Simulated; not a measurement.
# Li2BeSi2 (built on the sites of a database entry of SrSi2Ag2), mode at q = (0, 0, -0.5) of 143.7i cm⁻¹, pattern of space group no. 64: energy from the parent against largest atomic shift, fitted and tested on a withheld row

System: Li2BeSi2 (built on the sites of a database entry of SrSi2Ag2), mode at q = (0, 0, -0.5) of 143.7i cm⁻¹, pattern of space group no. 64, 2 Be, 4 Si and 4 Li in the cell. Cell as run: a = 4.863, b = 4.863, c = 6.375 Å, angles 67.6, 90.0, 90.0°, 10 atoms. From the study “Li2BeSi2 (built on the sites of a database entry of SrSi2Ag2): following an unstable mode”.

Method: DFT PBEsol, scalar-relativistic, plane waves, PAW. Settings shared by all rows: cutoff 420 eV, Methfessel-Paxton occupations, smearing width 0.2 eV. Each path keeps the symmetry of its pattern, so a lower phase may lie along a pattern not tried. The q mesh stands for a supercell only 6.9 Å across, so branches between the solved wavevectors are rough. A phonon run warned that its eigensolver left some bands unconverged in a pass. The starting cell was built on a prototype and not taken from a measurement, so the phase need not exist.

The table, with one value held back:

```csv
largest atomic shift (Å),energy from the parent (meV/atom)
0,0.00
0.04,-0.80
0.08,?
0.14,-8.94
0.22,-19.77
0.32,-35.00
0.45,-50.00
0.6,-49.87
```

Q: What energy from the parent should the row at largest atomic shift = 0.08 Å hold? Fit a suitable law to the other rows.

**Law.** Measured from the parent, where it is zero, the energy is expanded in even powers of the amplitude, as for a mode whose two signs are alike. In symbols, E = c2 u² + c4 u⁴ + c6 u⁶, with energy from the parent in meV/atom.

**Fit.** Least squares on 6 rows gives c2 = -467.177, c4 = 1316.98 and c6 = -1122.6.

```
largest atomic shift (Å)  computed      fit  computed − fit
                    0.04     -0.80   -0.744          -0.056
                    0.14     -8.94   -8.659          -0.281
                    0.22    -19.77  -19.654          -0.116
                    0.32    -35.00  -35.235           0.235
                    0.45    -50.00  -49.921          -0.079
                     0.6    -49.87  -49.879           0.009
```

The quadratic term is negative, so the parent is unstable along this mode; the fit's minimum lies at u = 0.521 Å, 52.2 meV/atom down.

**Prediction.** At largest atomic shift = 0.08 Å the law predicts -2.936 meV/atom. The computed value is -3.12 meV/atom, 0.184 below the prediction. The row lies between fitted rows, so this is an interpolation. The miss is about equal to the rms residual of the fit, 0.162.

Measured cost of this study's runs, whether or not they are used above (PBEsol, Li2BeSi2, cutoff 420 eV), all on 8 threads of Arm Neoverse V2, shared host:

| run | atoms | k-mesh | q-mesh | runs | wall time |
| --- | --- | --- | --- | --- | --- |
| SCF | 5 | 8×8×8 | – | 1 | 0.97 s |
| cell relaxation | 5 | 8×8×8 | – | 1 | 6.5 s |
| cell relaxation | 5 | 14×14×14 | – | 1 | 5.9 s |
| cell relaxation | 5 | 16×16×16 | – | 1 | 9.9 s |
| DFPT phonons | 5 | 16×16×16 | – | 1 | 59 s |
| DFPT phonons | 5 | 16×16×16 | 2×2×2 | 1 | 5.1 min |
| SCF | 10 | 8×8×8 | – | 8 | 2.4 to 3.1 s each |

[Logs are printed without paths, hosts, clocks, repeated set-up lines and the standing remarks that a program may print on its own settings, such as how far it seeks lower states.]

[Hosts, paths, dates, database ids (printed as entryN), source tags and the programs' standing remarks are cut or masked in the printed files.]
